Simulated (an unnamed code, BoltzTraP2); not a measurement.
**KScS2 (invented, chalcopyrite type): deformation potentials from strained cells**

What does a small strain do to the gap and valleys of KScS2 (invented, chalcopyrite type)? The cell was relaxed beforehand at this level; its volume lies 20.9 % under that of the starting entry.

Method: DFT PBEsol, scalar-relativistic, plane waves, PAW, in the unnamed code.

This is a report of a sequence of runs, with most program output left out.

### Step 1. The starting structure

Symmetry: I-42d, No. 122, tetragonal system. The conventional cell has a = 7.036 Å, b = 7.036 Å, c = 9.252 Å, α = 90.00°, β = 90.00°, γ = 90.00°. K has 4 S at 3.13 Å nearest. Sc has 4 S at 2.42 Å nearest. S has 2 Sc at 2.42 Å and 2 K at 3.13 Å nearest. Farther neighbours and most contacts between anions are not listed.

### Step 2. Tight relaxation

The runs that follow take small differences, which need a base closer to rest than an ordinary relaxation gives.

input.yaml reads:

```yaml
crystal:
  lattice:
    - [-3.5182372235, 3.5182372235, 4.6261559229]
    - [3.5182372235, -3.5182372235, 4.6261559229]
    - [3.5182372235, 3.5182372235, -4.6261559229]
  atoms:
    - { symbol: K, position: [0.0, 0.0, 0.0] }
    - { symbol: K, position: [0.75, 0.25, 0.5] }
    - { symbol: Sc, position: [0.5, 0.5, 0.0] }
    - { symbol: Sc, position: [0.25, 0.75, 0.5] }
    - { symbol: S, position: [0.375, 0.7957489206, 0.9207489206] }
    - { symbol: S, position: [0.875, 0.4542510794, 0.0792510794] }
    - { symbol: S, position: [0.2042510794, 0.125, 0.5792510794] }
    - { symbol: S, position: [0.5457489206, 0.625, 0.4207489206] }
kpoints:
  mp_grid: { grid: [6, 6, 6] }
hamiltonian:
  xc: pbesol
scf:
  occupations: { method: fixed }
output:
  forces: true
  stress: true
  eigenvalues: true
relax:
  adjacent_minimum: "off"
  f_tol: 0.001
  max_steps: 60
  cell: { stress_tol: 0.01 }
```

Run with:

```bash
dft run input.yaml --threads 4 --pin off --max-ram 9216MiB --backend cpu --events-out ev --progress --plain --runs-dir out
```

Run time: 16 s. Hardware: 4 threads of Arm Neoverse V2, shared host; peak memory 0.67 GiB; 61 s of CPU time.

Little changed from the start: no atom moved by 0.005 Å and no cell edge by 0.1 %.

This step gave:

| Property | Result |
| --- | --- |
| free energy | -10807.2138 eV |
| pressure | 0.001269 GPa |
| energy per atom | -1350.9017 eV |
| volume per atom | 28.65 Å³ |
| VBM k | -0.5, -0.5, -0.5 |
| CBM k | 0, 0, 0 |
| gap on the ground-state mesh | 3.060 eV |
| direct gap on the ground-state mesh | 3.194 eV |

### Step 3. Curvature at the band edges

Central differences along 13 directions give the curvature at each extremum. Two step lengths are used, which the caption names.

input.yaml reads:

```yaml
crystal:
  lattice:
    - [-3.5186842265, 3.5186842265, 4.6277997489]
    - [3.5186842265, -3.5186842265, 4.6277997489]
    - [3.5186842265, 3.5186842265, -4.6277997489]
  atoms:
    - { symbol: K, position: [0.0, 0.0, 0.0] }
    - { symbol: K, position: [0.75, 0.25, 0.5] }
    - { symbol: Sc, position: [0.5, 0.5, 0.0] }
    - { symbol: Sc, position: [0.25, 0.75, 0.5] }
    - { symbol: S, position: [0.375, 0.7957837319, 0.9207837319] }
    - { symbol: S, position: [0.875, 0.4542162681, 0.0792162681] }
    - { symbol: S, position: [0.2042162681, 0.125, 0.5792162681] }
    - { symbol: S, position: [0.5457837319, 0.625, 0.4207837319] }
kpoints:
  mp_grid: { grid: [6, 6, 6] }
hamiltonian:
  xc: pbesol
scf:
  occupations: { method: gaussian, width: 0.01 }
  n_extra_bands: 14
output:
  eigenvalues: true
  eigenstates:
    kpoints:
      - [0.0, 0.0, 0.0]
      - [-0.004480128, 0.004480128, 0.004480128]
      - [0.004480128, -0.004480128, 0.004480128]
      - [0.005892298, 0.005892298, -0.005892298]
      - [0.0, 0.0, 0.006335858]
      - [-0.006335858, 0.006335858, 0.0]
      - [0.000998555, 0.007334412, -0.000998555]
      - [-0.007334412, -0.000998555, 0.007334412]
      [... 204 more points cut here ...]
checkpoint:
  read: start.run
  write: ck
  compress: false
  write_wavefunctions: false
  write_every: 100000
```

The job ended after 46 s (4 threads; peak memory 1.3 GiB; 3.1 min of CPU time).

This step gave:

- free energy: -10807.2139 eV
- gap: 3.055 eV
- least direct gap at the extrema: 3.194 eV

Principal masses from central differences at 0.008 and 0.03 1/Å; none where several bands meet, where no mass tensor could be fitted or where the gap at the point is too small for a parabola; further search points (duplicates, points on the flank of a listed extremum, points without a mass tensor) are left out. Band extrema:

```
      band  point      k1       k2      k3  valleys in the zone  degeneracy  E - E_VBM (eV)  direct gap there (eV)  m1 (m_e)  m2 (m_e)  m3 (m_e)  DOS mass of one valley (m_e)  conductivity mass (m_e)  non-parabolicity (1/eV)
conduction      Γ       0        0       0                    1           1           3.055                  3.194      1.93      2.55      2.55                          2.32                      2.3                        -
conduction      N       0     -0.5       0                    4           1           3.124                  3.293      1.32      1.73      3.83                          2.06                     1.88                        -
   valence    S_0  0.3958  -0.3958  0.3958                    4           1               0                  3.262      0.94      2.46      6.99                          2.53                     1.86                        -
```

The refined gap is 3.055 eV, 6 meV under the value on the ground-state mesh, which misses an extremum.

### Step 4. Strained cell: uniform, +0.5 %

Uniform scaling of the cell gives the volume potentials and the stiffness against it.

The cell differs from the one that the last finished run ended in (a 6.795 → 6.829 Å, b 6.795 → 6.829 Å, c 6.795 → 6.829 Å).

input.yaml reads:

```yaml
crystal:
  lattice:
    - [-3.5362776477, 3.5362776477, 4.6509387477]
    - [3.5362776477, -3.5362776477, 4.6509387477]
    - [3.5362776477, 3.5362776477, -4.6509387477]
  atoms:
    - { symbol: K, position: [0.0, 0.0, 0.0] }
    - { symbol: K, position: [0.75, 0.25, 0.5] }
    - { symbol: Sc, position: [0.5, 0.5, 0.0] }
    - { symbol: Sc, position: [0.25, 0.75, 0.5] }
    - { symbol: S, position: [0.375, 0.7957837319, 0.9207837319] }
    - { symbol: S, position: [0.875, 0.4542162681, 0.0792162681] }
    - { symbol: S, position: [0.2042162681, 0.125, 0.5792162681] }
    - { symbol: S, position: [0.5457837319, 0.625, 0.4207837319] }
kpoints:
  mp_grid: { grid: [4, 4, 4] }
hamiltonian:
  xc: pbesol
scf:
  occupations: { method: gaussian, width: 0.01 }
  n_extra_bands: 9
output:
  forces: true
  stress: true
  eigenvalues: true
  eigenstates:
    kpoints:
      - [0.0, 0.0, 0.0]
      - [0.5, 0.0, 0.5]
      - [0.0, 0.5, 0.0]
      - [0.5, 0.0, 0.0]
      - [0.0, 0.5, 0.5]
      - [-0.395848335, 0.395848335, -0.395848335]
      - [-0.395848335, 0.395848335, 0.395848335]
  write_potential: true
  volumetric_format: npy
relax:
  adjacent_minimum: "off"
  f_tol: 0.002
  max_steps: 30
```

Run time: 10 s. Hardware: 4 threads; peak memory 0.63 GiB.

Relaxation path:

```
step  energy less that of the first step (eV)  largest force component (eV/Å)
   1                                   0.0000                          0.0861
   2                                  -0.0025                          0.0191
   3                                  -0.0026                          0.0001
   4                                  -0.0026                          0.0001
```

Forces are held to the 8 operations that the run works with; a distortion that breaks them can't arise in this run.

The atoms that moved most (Å):

```
atom      dx      dy     dz  length
  S7   0.000   0.015  0.000   0.015
  S6   0.015   0.000  0.000   0.015
  S8   0.000  -0.015  0.000   0.015
  S5  -0.015   0.000  0.000   0.015
```

Final coordinates:

```xyz
8
Lattice="-3.5363 3.5363 4.6509 3.5363 -3.5363 4.6509 3.5363 3.5363 -4.6509" Properties=species:S:1:pos:R:3 pbc="T T T"
K     0.0000    0.0000    0.0000
K     0.0000    3.5363    2.3255
Sc    0.0000    0.0000    4.6509
Sc    3.5363    0.0000    2.3255
S     4.7288    1.7681    1.1627
S    -1.1925    1.7681    5.8137
S     1.7681    2.3437   -1.1627
S     1.7681    1.1925    3.4882
```

From the run's Fermi level; bands 1 to 32 are filled. Levels at the listed points:

```
     k1      k2       k3  band 30 (eV)  band 31 (eV)  band 32 (eV)  band 33 (eV)  band 34 (eV)  band 35 (eV)
      0       0        0        -2.078        -1.639        -1.639         1.521         1.612          1.91
    0.5       0      0.5        -1.937        -1.746        -1.678          1.61         1.736         2.011
      0     0.5        0        -1.937        -1.746        -1.678          1.61         1.736         2.011
    0.5       0        0        -1.937        -1.746        -1.678          1.61         1.736         2.011
      0     0.5      0.5        -1.937        -1.746        -1.678          1.61         1.736         2.011
-0.3958  0.3958  -0.3958         -1.92        -1.662        -1.516         1.741         1.903         1.933
-0.3958  0.3958   0.3958         -1.92        -1.662        -1.516         1.741         1.903         1.933
```

The pressure is -0.41 GPa.

### Step 5. Strained cell: uniform, -0.5 %

The same strain reversed: the difference of the two runs gives the linear term.

The cell differs from the one that the last finished run ended in (a 6.829 → 6.762 Å, b 6.829 → 6.762 Å, c 6.829 → 6.762 Å).

input.yaml: that of step 4 with these lines changed.

```diff
@@ -2,5 +2,5 @@
   lattice:
-    - [-3.5362776477, 3.5362776477, 4.6509387477]
-    - [3.5362776477, -3.5362776477, 4.6509387477]
-    - [3.5362776477, 3.5362776477, -4.6509387477]
+    - [-3.5010908054, 3.5010908054, 4.6046607502]
+    - [3.5010908054, -3.5010908054, 4.6046607502]
+    - [3.5010908054, 3.5010908054, -4.6046607502]
   atoms:
```

It took 9.8 s on 4 threads; peak memory 0.61 GiB.

Relaxation path:

```
step  energy less that of the first step (eV)  largest force component (eV/Å)
   1                                   0.0000                          0.0883
   2                                  -0.0025                          0.0192
   3                                  -0.0026                          0.0002
   4                                  -0.0026                          0.0002
```

Forces are held to the 8 operations that the run works with; a distortion that breaks them can't arise in this run.

The atoms that moved most (Å):

```
atom      dx      dy     dz  length
  S5   0.015   0.000  0.000   0.015
  S8   0.000   0.015  0.000   0.015
  S6  -0.015   0.000  0.000   0.015
  S7   0.000  -0.015  0.000   0.015
```

Final coordinates:

```xyz
8
Lattice="-3.5011 3.5011 4.6047 3.5011 -3.5011 4.6047 3.5011 3.5011 -4.6047" Properties=species:S:1:pos:R:3 pbc="T T T"
K     0.0000    0.0000    0.0000
K     0.0000    3.5011    2.3023
Sc    0.0000    0.0000    4.6047
Sc    3.5011    0.0000    2.3023
S     4.7116    1.7505    1.1512
S    -1.2105    1.7505    5.7558
S     1.7505    2.2906   -1.1512
S     1.7505    1.2105    3.4535
```

From the run's Fermi level; bands 1 to 32 are filled. Levels at the listed points:

```
     k1      k2       k3  band 30 (eV)  band 31 (eV)  band 32 (eV)  band 33 (eV)  band 34 (eV)  band 35 (eV)
      0       0        0        -2.138        -1.689        -1.689         1.539         1.591         1.921
    0.5       0      0.5        -1.979        -1.778        -1.707         1.589         1.736         2.005
      0     0.5        0        -1.979        -1.778        -1.707         1.589         1.736         2.005
    0.5       0        0        -1.979        -1.778        -1.707         1.589         1.736         2.005
      0     0.5      0.5        -1.979        -1.778        -1.707         1.589         1.736         2.005
-0.3958  0.3958  -0.3958        -1.954        -1.688        -1.533         1.734         1.879         1.938
-0.3958  0.3958   0.3958        -1.954        -1.688        -1.533         1.734         1.879         1.938
```

The pressure is 0.45 GPa.

### Step 6. Strained cell: along x, +0.5 %

A stretch along x gives the potentials and stresses for that axis.

The cell differs from the one that the last finished run ended in (a 6.762 → 6.805 Å, b 6.762 → 6.805 Å, c 6.762 → 6.805 Å, α 117.6 → 117.4°).

input.yaml: that of step 5 with these lines changed.

```diff
@@ -2,5 +2,5 @@
   lattice:
-    - [-3.5010908054, 3.5010908054, 4.6046607502]
-    - [3.5010908054, -3.5010908054, 4.6046607502]
-    - [3.5010908054, 3.5010908054, -4.6046607502]
+    - [-3.5362776477, 3.5186842265, 4.6277997489]
+    - [3.5362776477, -3.5186842265, 4.6277997489]
+    - [3.5362776477, 3.5186842265, -4.6277997489]
   atoms:
```

Run time: 11 s. Hardware: 4 threads; peak memory 0.61 GiB; 42 s of CPU time.

The steps of the relaxation:

```
step  energy less that of the first step (eV)  largest force component (eV/Å)
   1                                   0.0000                          0.0389
   2                                  -0.0004                          0.0079
   3                                  -0.0004                          0.0010
```

Forces are held to the 4 operations that the run works with; a distortion that breaks them can't arise in this run.

The relaxed structure:

```xyz
8
Lattice="-3.5363 3.5187 4.6278 3.5363 -3.5187 4.6278 3.5363 3.5187 -4.6278" Properties=species:S:1:pos:R:3 pbc="T T T"
K     0.0000    0.0000    0.0008
K     0.0000    3.5187    2.3131
Sc    0.0000    0.0000    4.6262
Sc    3.5363    0.0000    2.3155
S     4.7385    1.7593    1.1569
S    -1.2023    1.7593    5.7847
S     1.7681    2.3227   -1.1569
S     1.7681    1.1960    3.4708
```

From the run's Fermi level; bands 1 to 32 are filled. Levels at the listed points:

```
     k1      k2       k3  band 30 (eV)  band 31 (eV)  band 32 (eV)  band 33 (eV)  band 34 (eV)  band 35 (eV)
      0       0        0        -2.096        -1.657        -1.656         1.522         1.606         1.912
    0.5       0      0.5        -1.954        -1.757        -1.688         1.599         1.735         2.009
      0     0.5        0        -1.954        -1.757        -1.688         1.599         1.735         2.009
    0.5       0        0        -1.947        -1.754        -1.686         1.604         1.734         2.004
      0     0.5      0.5        -1.947        -1.754        -1.686         1.604         1.734         2.004
-0.3958  0.3958  -0.3958        -1.924        -1.669         -1.52         1.735           1.9         1.936
-0.3958  0.3958   0.3958        -1.939        -1.668        -1.519         1.741         1.891         1.929
```

### Step 7. Strained cell: along x, -0.5 %

The opposite sign, so that central differences cancel the even orders.

The cell differs from the one that the last finished run ended in (a 6.805 → 6.786 Å, b 6.805 → 6.786 Å, c 6.805 → 6.786 Å, α 117.4 → 117.9°, γ 94.3 → 94.0°).

input.yaml: that of step 6 with these lines changed.

```diff
@@ -2,5 +2,5 @@
   lattice:
-    - [-3.5362776477, 3.5186842265, 4.6277997489]
-    - [3.5362776477, -3.5186842265, 4.6277997489]
-    - [3.5362776477, 3.5186842265, -4.6277997489]
+    - [-3.5010908054, 3.5186842265, 4.6277997489]
+    - [3.5010908054, -3.5186842265, 4.6277997489]
+    - [3.5010908054, 3.5186842265, -4.6277997489]
   atoms:
```

It took 11 s on 4 threads; peak memory 0.61 GiB.

Relaxation path:

```
step  energy less that of the first step (eV)  largest force component (eV/Å)
   1                                   0.0000                          0.0387
   2                                  -0.0004                          0.0079
   3                                  -0.0004                          0.0008
```

Forces are held to the 4 operations that the run works with; a distortion that breaks them can't arise in this run.

Final coordinates:

```xyz
8
Lattice="-3.5011 3.5187 4.6278 3.5011 -3.5187 4.6278 3.5011 3.5187 -4.6278" Properties=species:S:1:pos:R:3 pbc="T T T"
K     0.0000    0.0000   -0.0012
K     0.0000    3.5187    2.3151
Sc    0.0000    0.0000    4.6295
Sc    3.5011    0.0000    2.3122
S     4.7022    1.7593    1.1569
S    -1.2011    1.7593    5.7847
S     1.7505    2.3113   -1.1569
S     1.7505    1.2073    3.4708
```

From the run's Fermi level; bands 1 to 32 are filled. Levels at the listed points:

```
     k1      k2       k3  band 30 (eV)  band 31 (eV)  band 32 (eV)  band 33 (eV)  band 34 (eV)  band 35 (eV)
      0       0        0        -2.123        -1.675        -1.675         1.535         1.594         1.912
    0.5       0      0.5        -1.966        -1.771        -1.701         1.597         1.734         2.003
      0     0.5        0        -1.966        -1.771        -1.701         1.597         1.734         2.003
    0.5       0        0        -1.973        -1.774        -1.704         1.592         1.734         2.008
      0     0.5      0.5        -1.973        -1.774        -1.704         1.592         1.734         2.008
-0.3958  0.3958  -0.3958        -1.954        -1.684        -1.532         1.737          1.88         1.931
-0.3958  0.3958   0.3958        -1.938        -1.685        -1.534         1.731         1.889         1.939
```

[end of part 1 of 2]

[Launcher and loader lines and one remark on files are left out of these logs.]

[Logs are printed without paths, hosts, clocks, repeated set-up lines and the standing remarks that a program may print on its own settings, such as how far it seeks lower states.]

[Hosts, paths, dates, database ids (printed as entryN), source tags and the programs' standing remarks are cut or masked in the printed files.]
